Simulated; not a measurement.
```json
{"subject": "PrFe2Sn2, from a guessed structure to a relaxed one", "lattice_ang": [[-2.1577, 2.1577, 5.7814], [2.1577, -2.1577, 5.7814], [2.1577, 2.1577, -5.7814]], "atoms": [["Pr", 0.0, 0.0, 0.0], ["Sn", 0.6236, 0.6236, 1.0], ["Sn", 0.3764, 0.3764, 1.0], ["Fe", 0.25, 0.75, 0.5], ["Fe", 0.75, 0.25, 0.5]], "method": "DFT, PBE, plane-wave PAW, default files, scalar-relativistic, ferromagnetic start, cell and ions relaxed at zero pressure", "program": "unnamed code", "settings": "cutoff 420 eV, 9×9×9 k-mesh, Fermi-Dirac occupations, smearing width 0.05 eV, collinear spin, starting moments 2 0 0 3 3 μB", "cost": "1 run, 4.5 min in all on 4 threads of Intel Xeon Platinum 8259CL at 2.50GHz (Skylake/Cascade Lake), shared host (the runs of this entry)", "notes": "In doubt: a part-filled 4f shell, where there is one, can sit in one of many states, so energies may not be the lowest and differences between runs may mislead; derivatives with an open 4f shell can jump between states, which bears on forces and vibrations. The run is spin-polarised, with a total moment of -2.73 μB a cell (absolute 7.91). The program’s warnings: given moment on shells and seeded moment not kept. The f shell may be open and has no Hubbard U, so its place in energy and the volume are uncertain. Spin-orbit coupling is left out, which can matter for elements this heavy.", "results": {"space_group_relaxed": "I4/mmm", "conventional_cell": "a = 4.315, b = 4.315, c = 11.563 Å; α = 90.0°, β = 90.0°, γ = 90.0°", "volume_per_atom": "21.53 Å³ (guess 20.76)", "total_moment": "2.73 μB in the cell of 5 atoms"}}
```

[Logs are printed without paths, hosts, clocks, repeated set-up lines and the standing remarks that a program may print on its own settings, such as how far it seeks lower states.]

[Hosts, paths, dates, database ids (printed as entryN), source tags and the programs' standing remarks are cut or masked in the printed files.]
